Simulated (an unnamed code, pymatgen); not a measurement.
**Powder indexing, worked**

A single-phase powder gives the lines below with Cu Kα (mean) X-rays, λ = 1.54184 Å. It contains Se, Cr and S. Its calculated density is 4.45 g/cm³.

Calculated pattern (pymatgen): kinematic powder X-ray diffraction, neutral independent atoms without anomalous dispersion, Lorentz-polarisation factor of an unpolarised beam without monochromator, isotropic B of 0.26 Å² (Se), 0.3 Å² (Cr) and 0.27 Å² (S). In this Laue class inequivalent planes fall at the same angle; a line is named by one strong member, which may differ between radiations. Listed are the 25 strongest lines between 10° and 85°, the first 20.

```tsv
2θ (°)	d (Å)	I
12.325	7.1815	100.0
24.795	3.5908	5.6
33.345	2.6871	33.2
34.137	2.6265	5.5
37.159	2.4196	26.1
37.573	2.3938	2.2
39.293	2.2929	20.3
44.564	2.0332	26.5
47.620	1.9096	25.2
50.858	1.7954	4.9
58.124	1.5871	4.4
59.081	1.5636	15.0
60.609	1.5278	8.2
64.924	1.4363	3.2
65.062	1.4336	2.2
66.098	1.4136	3.4
69.562	1.3515	3.5
70.365	1.3380	2.1
71.893	1.3133	3.2
72.158	1.3091	1.9
```

**Task.** Index the lines, give the cell and say what the absences tell of the space group.

The lines index on hexagonal axes, where 1/d² = 4(h² + hk + k²)/(3a²) + l²/c². Least squares over the listed lines gives 4/(3a²) = 0.136341 and 1/c² = 0.002154 Å⁻².

```
2θ (°)  1/d² obs     hkl  1/d² calc
12.325   0.01939     003    0.01939
24.795   0.07756     006    0.07756
33.345   0.13850     101    0.13850
34.137   0.14496     012    0.14496
37.159   0.17082     104    0.17081
37.573   0.17451     009    0.17451
39.293   0.19020     015    0.19020
44.564   0.24190     107    0.24191
47.620   0.27423     018    0.27422
50.858   0.31023  0 0 12    0.31023
58.124   0.39702  0 1 11    0.39702
59.081   0.40902     110    0.40902
60.609   0.42842     113    0.42841
64.924   0.48474  0 0 15    0.48474
65.062   0.48658     116    0.48658
66.098   0.50043  1 0 13    0.50043
69.562   0.54752     021    0.54752
70.365   0.55860  0 1 14    0.55860
71.893   0.57983     024    0.57984
72.158   0.58353     119    0.58353
```

Cell: a = 3.1272 Å, c = 21.5446 Å; volume 182.5 Å³.

All indices obey -h+k+l=3n, so the lattice is rhombohedrally centred (R). The space group sets no further condition on zones or rows. Absences alone leave R3, R-3, R32, R3m and R-3m; intensities must choose among them.

The cell's mass is ρV/1.6605 = 489 u, which 3 × CrSeS (163.02 u each) matches.

The structure behind the pattern is CrSeS in R3m (no. 160):

```csv
site,atom,x,y,z
3a,Se,0,0,0.2621
3a,Cr,0,0,0.0037
3a,S,1/3,2/3,0.0698
```

The structure is made up (other elements in a known structure type) and was relaxed with DFT (PBE) in that symmetry; it need not be stable.

Measured cost of the runs behind these results (CrSeS), all on 4 threads of Arm Neoverse V1, shared host:

| program | run | level | atoms | k-mesh | cutoff | wall time |
| --- | --- | --- | --- | --- | --- | --- |
| pymatgen | X-ray powder pattern | – | – | – | – | 1.4 s |
| unnamed code | cell relaxation | PBE, spin-polarised | 3 | 9×9×9 | 420 eV | 2.1 min |

[Logs are printed without paths, hosts, clocks, repeated set-up lines and the standing remarks that a program may print on its own settings, such as how far it seeks lower states.]

[A formula made up here can match a known compound.]
